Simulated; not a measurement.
**CeO2 (Fm-3m): converging the G0W0 gap**

How do accuracy and time trade against each other in G0W0 on CeO2 (Fm-3m)?

Calculated with an electronic-structure code; G0W0 on PBE, plane waves, PAW; PAW set soft_1.

In doubt: the elements are of a kind flagged for part-filled d or f shells, though by formal charges that shell is empty here, so the flag may not apply.

### Step 1. The starting structure

The structure is cubic, space group Fm-3m (No. 225). Conventional cell: a = 5.407 Å, b = 5.407 Å, c = 5.407 Å, α = 90.00°, β = 90.00°, γ = 90.00°. Ce has 8 O at 2.34 Å nearest. Nearest to O lie 4 Ce at 2.34 Å. Farther neighbours and most contacts between anions are not listed.

The cell and positions come from the Crystallography Open Database and are kept as given unless a step says otherwise. Spin-orbit coupling is left out unless a step names it.

### Step 2. 41 empty bands, screening to 60 eV

G0W0 replaces the xc potential by the self-energy, built once from these orbitals. Only a window of levels is corrected, while the sums run over the empty bands that the input names. This step takes PAW set soft_1 files.

The input, input.yaml:

```yaml
crystal:
  lattice:
    - [0.0, 2.70365, 2.70365]
    - [2.70365, 0.0, 2.70365]
    - [2.70365, 2.70365, 0.0]
  atoms:
    - { symbol: Ce, position: [0.0, 0.0, 0.0] }
    - { symbol: O, position: [0.25, 0.25, 0.25] }
    - { symbol: O, position: [0.75, 0.75, 0.75] }
kpoints:
  mp_grid: { grid: [6, 6, 6] }
hamiltonian:
  xc: pbe
  pseudopotentials: { kind: paw, paw: { folder: soft_1 } }
scf:
  occupations: { method: fixed }
gw:
  n_empty_bands: 41
  ecut_chi: 60
  qp_bands: [v2, c2]
  qp_kpoints: band_edges
  screening: { model: contour_deformation }
```

On the command line:

```console
$ dft run input.yaml --threads 3 --pin off --max-ram 92160MiB --backend cuda --events-out ev --progress --plain --runs-dir out --devices 1 --max-vram 13GiB
```

Numbers of over 12 decimals in the logs are rounded to 6 here.

Log:

```text
GPUs: using 1 of 1 available (devices: 1).
Engine: dft, x86_64-unknown-linux-gnu
Pseudopotentials: kind: paw
Pseudopotential: Ce, paw, valence charge 12, recommended cutoff 420 eV (normal), soft_1/Ce.paw
Pseudopotential: O, paw, valence charge 6, recommended cutoff 420 eV (normal), soft_1/O.paw
Functional definition: PBE
  parameter kappa = 0.804
  parameter beta = 0.066725
  exchange = pbe_x(kappa = kappa, mu = beta*pi^2/3)
  correlation = pbe_c(beta = beta)
device memory: the entry about to start is reckoned to put 0.5 GiB on a device that reports 57.0 GiB free (of which the cap on the GPU budget leaves the run 13.0 GiB)
GPU FFT provider: cuFFT
GPU libraries: cuBLAS 13.8.2, cuFFT 12.4.0, cuSOLVER 12.3.4
Crystal: 3 atoms, lattice volume = 39.526 Å³
Basis set: ecut = 420 eV, 749 PW (Γ)
Bands: 16, of which v1, the nominal top of the filled ones, is band 12 counted from 1 (11 counted from 0)
Symmetry: 48 space group operations
Space group: Fm-3m (ITA 225), of the structure as read, at distance tolerance 3.4e-5 Å
k-points: 16 of 216
Non-local potential: Ce, projectors of the file, l = 0: 3, l = 1: 2, l = 2: 2, l = 3: 3
Non-local potential: O, projectors of the file, l = 0: 2, l = 1: 2, l = 2: 1
PAW form: soft (Blöchl's): semilocal exchange-correlation on the pseudo side does not see the compensation charge
PAW one-centre angular grid: Ce, 590 points (default); XC on 64 Gauss nodes
PAW one-centre angular grid: O, 110 points (default); XC on 64 Gauss nodes
Initial density: superposition of atomic densities (chi_scale 0.1, normalization cell, long waves kept (reshape's long-wave potential 0.00 eV rms))
Initial wavefunctions: pseudopotential atomic-orbital guess
GPU buffer pool allocated for 19683 grid points (all kernels)
GPU transforms: local potential and band sums: pruned to the plane-wave sphere, on 25×25×25
Functional: x = pbe(κ = 0.804, μ = 0.219515), c = pbe(β = 0.066725)
SCF iter   1: F=—  HF=-7716.061747 eV  |F-HF|=—  |Δ(HF+E_count)|=         —  Δρ=4.82e-2  dr2=6.40e-1  ethr=3.10e-3  ⟨swp⟩=4.0  Hψ=1022  notcnv=0  defer=17
preconditioner: auto → none  [insulator: Δε(μ)=2.178 eV  Ē_g=10.308 eV  n_scr=14 (ndim 8)  ℏωp=27.7 eV  f_vac=0.000  ε∞_Penn≈8.2]
SCF iter   2: F=—  HF=-7715.994605 eV  |F-HF|=—  |Δ(HF+E_count)|=   6.71e-2  Δρ=2.18e-2  dr2=1.40e-1  ethr=2.67e-3  ⟨swp⟩=2.8  Hψ=480  notcnv=0  defer=9
SCF iter   3: F=—  HF=-7716.029597 eV  |F-HF|=—  |Δ(HF+E_count)|=   3.50e-2  Δρ=1.48e-2  dr2=1.07e-1  ethr=5.82e-4  ⟨swp⟩=2.9  Hψ=450  notcnv=0  defer=8
SCF iter   4: F=—  HF=-7716.016413 eV  |F-HF|=—  |Δ(HF+E_count)|=   1.32e-2  Δρ=4.37e-3  dr2=6.33e-3  ethr=4.44e-4  ⟨swp⟩=2.6  Hψ=404  notcnv=0  defer=11
SCF iter   5: F=—  HF=-7716.016399 eV  |F-HF|=—  |Δ(HF+E_count)|=   1.42e-5  Δρ=7.95e-4  dr2=9.74e-5  ethr=2.64e-5  ⟨swp⟩=2.5  Hψ=371  notcnv=0  defer=26
SCF iter   6: F=—  HF=-7716.016493 eV  |F-HF|=—  |Δ(HF+E_count)|=   9.42e-5  Δρ=2.08e-4  dr2=1.55e-5  ethr=4.06e-7  ⟨swp⟩=2.0  Hψ=416  notcnv=0  defer=27
SCF iter   7: F=—  HF=-7716.016495 eV  |F-HF|=—  |Δ(HF+E_count)|=   1.99e-6  Δρ=3.05e-5  dr2=3.41e-7  ethr=6.44e-8  ⟨swp⟩=2.0  Hψ=328  notcnv=0  defer=27
SCF iter   8: F=-7716.016495 eV  HF=-7716.016495 eV  |F-HF|=2.28e-8  |Δ(HF+E_count)|=   1.15e-7  Δρ=7.72e-6  dr2=3.03e-8  ethr=4.17e-10  ⟨swp⟩=5.8  Hψ=998  notcnv=0
SCF 1 converged in 8 iterations: F = -7716.016495 eV  dr2 = 3.03e-8
  greatest PAW one-centre occupation: 0.982 electrons in one spin orbital (limit 2), on the Ce atom at site 0 (counted from 0), in its partial waves of l = 0
device memory: the entry about to start is reckoned to put 0.5 GiB on a device that reports 54.8 GiB free (of which the cap on the GPU budget leaves the run 13.0 GiB)
NSCF: frozen V_eff on 16 k-points, pencils in batches of 32, up to order 64
the band table was solved once the SCF had ended and its energy, with any forces and stress, was formed, with the checks that follow a solve (1534 applications of the Hamiltonian). They found nothing against the state; the energy, forces and stress were not computed again (output.eigenvalues in the input reference)
device memory: the entry about to start is reckoned to put 1.1 GiB on a device that reports 46.9 GiB free (of which the cap on the GPU budget leaves the run 13.0 GiB)
NSCF: frozen V_eff on 16 k-points
G₀W₀ screening: q 1/16
[... further progress lines ...]
device memory: the entry about to start is reckoned to put 0.3 GiB on a device that reports 51.2 GiB free (of which the cap on the GPU budget leaves the run 13.0 GiB)
NSCF: frozen V_eff on 1 k-points
device memory: the entry about to start is reckoned to put 0.3 GiB on a device that reports 51.1 GiB free (of which the cap on the GPU budget leaves the run 13.0 GiB)
NSCF: frozen V_eff on 1 k-points
SCF converged after 8 iterations
Free energy (F): -7716.016495 eV
Harris-Foulkes:  -7716.016495 eV  (|F-HF|=2.28e-8)
Internal energy: -7716.016495 eV  (E = F + TS)
E sigma→0 (E₀):  -7716.016495 eV
Fermi energy:    10.732522 eV
--- Per-component energies (eV) ---
  E_band       = 23.057425
  E_kinetic    = 579.440493
  E_local      = -919.001967  (includes V_loc(G=0)·N_el)
  E_nonlocal   = 202.413208
  E_hartree    = 343.686923
  E_xc         = -293.284034
  E_vxc        = -359.206418  (∫ρ·V_xc dr)
[...]
gw.qp_kpoints: band_edges: 16 of 16 stored k-points solved, in 1 pass; an edge of the gap read off the rows below is read off those points alone
  `?` marks the rows in doubt; gw_qp.tsv's column doubts and the gw_qp event give each row's grounds
    ik  band        ε_KS         Σx   Σc(E_QP)       V_xc       Z   E_QP_lin       E_QP  E_QP is
     0    11     10.2227   -25.9571     3.7152   -22.8741  0.6842    10.8455    10.8550  root
     0    12     10.2227   -25.9571     3.7152   -22.8741  0.6842    10.8455    10.8550  root
     0    13     13.1432   -23.6621   -12.4869   -38.5726  0.5628    16.0548    15.5668  root ?
     0    14     13.1432   -23.6621   -12.4869   -38.5726  0.5628    16.0548    15.5668  root ?
     1    11     10.1314   -25.6074     3.9284   -22.2117  0.6857    10.6566    10.6640  root
     1    12     10.1314   -25.6074     3.9284   -22.2117  0.6857    10.6566    10.6640  root
     1    13     13.1149   -23.5377   -12.3169   -38.2693  0.5663    16.0173    15.5296  root ?
     1    14     13.1149   -23.5377   -12.3169   -38.2693  0.5663    16.0173    15.5296  root ?
     2    11     10.0317   -25.5288     4.0935   -21.9068  0.6868    10.4971    10.5032  root
     2    12     10.0317   -25.5288     4.0935   -21.9068  0.6868    10.4971    10.5032  root
     2    13     13.0370   -23.5552   -12.0395   -38.0059  0.5724    15.9410    15.4482  root ?
     2    14     13.0370   -23.5552   -12.0395   -38.0059  0.5724    15.9410    15.4482  root ?
     3    11     10.0479   -25.9106     4.0276   -22.4116  0.6867    10.5691    10.5765  root
     3    12     10.0479   -25.9106     4.0276   -22.4116  0.6867    10.5691    10.5765  root
     3    13     12.8147   -23.1984   -11.0382   -36.6457  0.5938    15.6780    15.2238  root ?
     3    14     13.0016   -23.6853   -11.9768   -38.0850  0.5738    15.9168    15.4245  root ?
     4    11     10.4210   -26.1407     3.7046   -23.0754  0.6885    11.0514    11.0603  root
     4    12     10.4210   -26.1407     3.7046   -23.0754  0.6885    11.0514    11.0603  root
     4    13     13.0563   -23.3855   -12.2312   -38.0395  0.5703    15.9729    15.4791  root ?
     4    14     13.1588   -23.6386   -12.4104   -38.4581  0.5631    16.0537    15.5678  root ?
     5    11     10.4179   -26.0729     3.8817   -22.7677  0.6914    10.9869    10.9944  root
     5    12     10.4535   -25.9414     4.1204   -22.3126  0.6937    10.9393    10.9450  root
     5    13     12.9849   -23.3491   -11.9916   -37.7639  0.5758    15.9038    15.4081  root ?
     5    14     13.0900   -23.6254   -11.9351   -37.9421  0.5712    15.9545    15.4716  root ?
     6    11     10.1013   -25.8608     4.1162   -22.2400  0.6888    10.5903    10.5968  root
     6    12     10.4960   -25.8666     4.5241   -21.7102  0.6981    10.8603    10.8637  root
     6    13     12.8741   -23.2485   -11.1396   -36.7837  0.5897    15.7196    15.2696  root ?
     6    14     12.9809   -23.6276   -11.9202   -37.9711  0.5754    15.8968    15.4042  root ?
     7    11      9.6913   -24.9855     4.4248   -20.8834  0.6833    10.0105    10.0141  root
     7    12     10.7085   -26.2952     4.1318   -22.6777  0.6985    11.2172    11.2229  root
     7    13     12.9126   -23.3165   -11.3853   -37.1035  0.5850    15.7736    15.3143  root ?
     7    14     13.0447   -23.6753   -12.0497   -38.1345  0.5715    15.9472    15.4542  root ?
     8    11      9.7538   -24.7938     4.3464   -20.7790  0.6828    10.0818    10.0854  root
     8    12     10.6169   -26.3146     3.7322   -23.2182  0.6925    11.2445    11.2528  root
     8    13     13.0199   -23.3961   -11.9793   -37.7826  0.5744    15.9189    15.4271  root ?
     8    14     13.1022   -23.5976   -12.3170   -38.3339  0.5667    16.0113    15.5215  root ?
     9    11     10.5756   -26.1790     4.1316   -22.5591  0.6960    11.0815    11.0874  root
     9    12     10.5756   -26.1790     4.1316   -22.5591  0.6960    11.0815    11.0874  root
     9    13     12.9139   -23.0746   -11.8932   -37.4047  0.5806    15.8489    15.3508  root ?
     9    14     13.0915   -23.6251   -11.7979   -37.7921  0.5722    15.9374    15.4607  root ?
    10    11     10.1568   -25.6862     4.4630   -21.6065  0.6922    10.5360    10.5401  root
    10    12     10.4391   -25.7249     4.7082   -21.3332  0.6981    10.7529    10.7555  root
    10    13     12.9270   -23.3452   -11.8098   -37.5850  0.5797    15.8494    15.3570  root ?
    10    14     12.9496   -23.5144   -11.4725   -37.3806  0.5816    15.8082    15.3434  root ?
    11    11      9.9312   -26.4854     4.2227   -22.8664  0.6791    10.5248    10.5348  root
    11    12     10.7256   -26.0711     4.6225   -21.8103  0.7030    11.0841    11.0873  root
    11    13     12.8828   -23.1895   -11.2475   -36.8264  0.5878    15.7247    15.2721  root ?
    11    14     13.0185   -23.7826   -11.9256   -38.1161  0.5734    15.9161    15.4264  root ?
    12    11     10.0383   -25.2269     5.0851   -20.3462  0.6887    10.2414    10.2427  root
    12    12     10.2111   -26.9944     3.8431   -23.9114  0.6811    10.9577    10.9712  root
    12    13     12.8540   -22.9878   -11.7751   -37.2139  0.5844    15.8005    15.3049  root ?
    12    14     12.9562   -23.7792   -11.7185   -37.9155  0.5777    15.8543    15.3742  root ?
    13    11     10.0180   -25.3755     4.4604   -21.2667  0.6894    10.3659    10.3695  root
    13    12     10.7325   -26.2843     4.2086   -22.5699  0.6996    11.2214    11.2267  root
    13    13     12.9211   -23.3542   -11.6344   -37.4049  0.5817    15.8136    15.3375  root ?
    13    14     13.0494   -23.6253   -11.9488   -37.9680  0.5726    15.9338    15.4433  root ?
    14    11      9.9870   -26.2997     4.2368   -22.6067  0.6850    10.5229    10.5309  root
    14    12     10.5871   -25.8841     4.6716   -21.5474  0.7007    10.9192    10.9221  root
    14    13     12.8772   -23.2100   -11.2243   -36.8264  0.5883    15.7221    15.2693  root ?
    14    14     13.0002   -23.7346   -11.8763   -38.0245  0.5748    15.9027    15.4138  root ?
    15    11     10.0783   -26.0712     4.5121   -22.0263  0.6844    10.5395    10.5456  root
    15    12     10.1820   -26.0898     4.5092   -22.0479  0.6862    10.6432    10.6492  root
    15    13     12.9046   -23.3733   -11.3506   -37.1234  0.5852    15.7606    15.3041  root ?
    15    14     12.9851   -23.8133   -11.7926   -38.0180  0.5758    15.8814    15.3973  root ?
```

Run time: 11 s. Hardware: 1 × NVIDIA H100 80GB HBM3 (shared by 6 runs) with 3 threads of AMD EPYC 7R13 (Zen 3), shared host; peak memory 0.98 GiB.

The column dr2 measures how far the density is from self-consistency, as an energy; F and HF (Harris–Foulkes) agree once it is small.

Numbers from this step:

- bands summed: 53
- RPA ε∞ on this mesh (eigenvalues): 7.657, 7.657, 7.657
- plane waves in the screening matrix: 51
- q-points in the mesh: 216
- G0W0 gap on the mesh: 3.971 eV
- k of the valence top: 0, 0.1667, -0.1667
- k of the conduction bottom: 0, 0, -0.5
- starting gap on the mesh: 2.082 eV
- Z at the valence top: 0.6925
- Z at the conduction bottom: 0.5938
- least direct G0W0 gap on the computed points: 4.091 eV

The gap on the mesh goes from 2.08 eV to 3.97 eV, a correction of +1.89 eV, though a band edge has moved to another state. The program marks an edge row as in doubt.

### Step 3. 117 empty bands, screening to 120 eV

Another rung: the empty bands reach about as high as the screening cutoff, so the two stay in balance.

Edit input.yaml of step 2 so:

```diff
@@ -17,4 +17,4 @@
 gw:
-  n_empty_bands: 41
-  ecut_chi: 60
+  n_empty_bands: 117
+  ecut_chi: 120
   qp_bands: [v2, c2]
```

Log:

```text
GPUs: using 1 of 1 available (devices: 1).
[...]
GPU FFT provider: cuFFT
GPU libraries: cuBLAS 13.8.2, cuFFT 12.4.0, cuSOLVER 12.3.4
Crystal: 3 atoms, lattice volume = 39.526 Å³
Basis set: ecut = 420 eV, 749 PW (Γ)
Bands: 16, of which v1, the nominal top of the filled ones, is band 12 counted from 1 (11 counted from 0)
Symmetry: 48 space group operations
[...]
k-points: 16 of 216
[...]
GPU buffer pool allocated for 19683 grid points (all kernels)
[...]
SCF iter   1: F=—  HF=-7716.061747 eV  |F-HF|=—  |Δ(HF+E_count)|=         —  Δρ=4.82e-2  dr2=6.40e-1  ethr=3.10e-3  ⟨swp⟩=4.0  Hψ=1022  notcnv=0  defer=17
[...]
SCF iter   8: F=-7716.016495 eV  HF=-7716.016495 eV  |F-HF|=2.28e-8  |Δ(HF+E_count)|=   1.15e-7  Δρ=7.72e-6  dr2=3.03e-8  ethr=4.17e-10  ⟨swp⟩=5.8  Hψ=998  notcnv=0
SCF 1 converged in 8 iterations: F = -7716.016495 eV  dr2 = 3.03e-8
[...]
NSCF: frozen V_eff on 16 k-points, pencils in batches of 32, up to order 64
[...]
NSCF: frozen V_eff on 16 k-points
G₀W₀ screening: q 1/16
[... further progress lines ...]
[...]
SCF converged after 8 iterations
Free energy (F): -7716.016495 eV
[...]
Internal energy: -7716.016495 eV  (E = F + TS)
E sigma→0 (E₀):  -7716.016495 eV
Fermi energy:    10.732522 eV
[...]
--- Band table (eV; the first three rows and the last of 16) ---
  k-point 0: bands = [... 8 lower, 6.9568, 10.2227, 10.2227, 10.2227, 13.1432, 13.1432, 13.1432, 13.3961]
[...]
0    14     13.1432   -23.6621   -13.0740   -38.5726  0.5499    15.3831    14.9797  root ?
     1    11     10.1314   -25.6074     3.5954   -22.2117  0.6779    10.3299    10.3311  root
     1    12     10.1314   -25.6074     3.5954   -22.2117  0.6779    10.3299    10.3311  root
     1    13     13.1149   -23.5377   -12.8900   -38.2693  0.5536    15.3491    14.9565  root ?
     1    14     13.1149   -23.5377   -12.8900   -38.2693  0.5536    15.3491    14.9565  root ?
     2    11     10.0317   -25.5288     3.7697   -21.9068  0.6790    10.1788    10.1794  root
     2    12     10.0317   -25.5288     3.7697   -21.9068  0.6790    10.1788    10.1794  root
     2    13     13.0370   -23.5552   -12.5854   -38.0059  0.5597    15.2817    14.9024  root ?
     2    14     13.0370   -23.5552   -12.5854   -38.0059  0.5597    15.2817    14.9024  root ?
     3    11     10.0479   -25.9106     3.6946   -22.4116  0.6787    10.2424    10.2435  root
     3    12     10.0479   -25.9106     3.6946   -22.4116  0.6787    10.2424    10.2435  root
     3    13     12.8147   -23.1984   -11.5338   -36.6457  0.5817    15.0538    14.7282  root ?
     3    14     13.0016   -23.6853   -12.5195   -38.0850  0.5611    15.2605    14.8818  root ?
[...]
14    11      9.9870   -26.2997     3.8970   -22.6067  0.6771    10.1898    10.1910  root
    14    12     10.5871   -25.8841     4.3436   -21.5474  0.6929    10.5940    10.5940  root
    14    13     12.8772   -23.2100   -11.7297   -36.8264  0.5760    15.0959    14.7639  root ?
    14    14     13.0002   -23.7346   -12.4134   -38.0245  0.5621    15.2520    14.8767  root ?
    15    11     10.0783   -26.0712     4.1773   -22.0263  0.6768    10.2102    10.2108  root
    15    12     10.1820   -26.0898     4.1719   -22.0479  0.6786    10.3114    10.3120  root
    15    13     12.9046   -23.3733   -11.8656   -37.1234  0.5727    15.1306    14.7891  root ?
    15    14     12.9851   -23.8133   -12.3260   -38.0180  0.5631    15.2369    14.8638  root ?
```

Wall time 18 s (1 × NVIDIA H100 80GB HBM3 (shared by 6 runs) with 3 threads); peak memory 1.1 GiB.

This step gave:

- bands summed: 129
- RPA ε∞ on this mesh (eigenvalues): 7.622, 7.622, 7.622
- plane waves in the screening matrix: 113
- q-points in the mesh: 216
- G0W0 gap on the mesh: 3.831 eV
- k of the valence top: 0, 0.1667, -0.1667
- k of the conduction bottom: 0, 0, -0.5
- starting gap on the mesh: 2.082 eV
- Z at the valence top: 0.6843
- Z at the conduction bottom: 0.5817
- least direct G0W0 gap on the computed points: 3.919 eV

Against the run with 6×6×6 mesh, 41 empty bands, screening to 60 eV, PAW set soft_1 files, the gap moves by −0.14 eV.

### Step 4. 253 empty bands, screening to 200 eV

Edit input.yaml of step 3 so:

```diff
@@ -17,4 +17,4 @@
 gw:
-  n_empty_bands: 117
-  ecut_chi: 120
+  n_empty_bands: 253
+  ecut_chi: 200.0
   qp_bands: [v2, c2]
```

Log:

```text
GPUs: using 1 of 1 available (devices: 1).
[...]
GPU FFT provider: cuFFT
GPU libraries: cuBLAS 13.8.2, cuFFT 12.4.0, cuSOLVER 12.3.4
Crystal: 3 atoms, lattice volume = 39.526 Å³
Basis set: ecut = 420 eV, 749 PW (Γ)
Bands: 16, of which v1, the nominal top of the filled ones, is band 12 counted from 1 (11 counted from 0)
Symmetry: 48 space group operations
[...]
k-points: 16 of 216
[...]
14    14     13.0002   -23.7346   -12.5745   -38.0245  0.5554    14.9948    14.7155  root ?
    15    11     10.0783   -26.0712     3.9653   -22.0263  0.6721     9.9986     9.9988  root
    15    12     10.1820   -26.0898     3.9577   -22.0479  0.6739    10.0975    10.0977  root
    15    13     12.9046   -23.3733   -12.0332   -37.1234  0.5660    14.8777    14.6215  root ?
    15    14     12.9851   -23.8133   -12.4871   -38.0180  0.5564    14.9803    14.7026  root ?
[key lines of the parts left out:]
SCF converged after 8 iterations
Free energy (F): -7716.016495 eV
Fermi energy:    10.732522 eV
```

Elapsed: 18 s, on 1 × NVIDIA H100 80GB HBM3 (shared by 6 runs) with 3 threads; peak memory 1.3 GiB.

This step gave:

| Quantity | Value |
| --- | --- |
| bands summed | 265 |
| RPA ε∞ on this mesh (eigenvalues) | 7.592, 7.592, 7.592 |
| plane waves in the screening matrix | 259 |
| G0W0 gap on the mesh | 3.890 eV |
| k of the valence top | 0, 0.1667, -0.1667 |
| k of the conduction bottom | 0, 0, -0.5 |
| starting gap on the mesh | 2.082 eV |
| least direct G0W0 gap on the computed points | 3.985 eV |

Against the run with 6×6×6 mesh, 117 empty bands, screening to 120 eV, PAW set soft_1 files, the gap moves by +0.06 eV.

(Part 1 of 2 ends here.)

[Paths, hosts, dates, memory and timing lines, banners, echoed tables and standing remarks are left out of the program output.]

[Logs are printed without paths, hosts, clocks, repeated set-up lines and the standing remarks that a program may print on its own settings, such as how far it seeks lower states.]

[Runs of the session that timed out or met a known fault of the program may be left out.]

[Cells called generated may have been cut or substituted from an entry of the Crystallography Open Database or the Materials Project.]

[Hosts, paths, dates, database ids (printed as entryN), source tags and the programs' standing remarks are cut or masked in the printed files.]
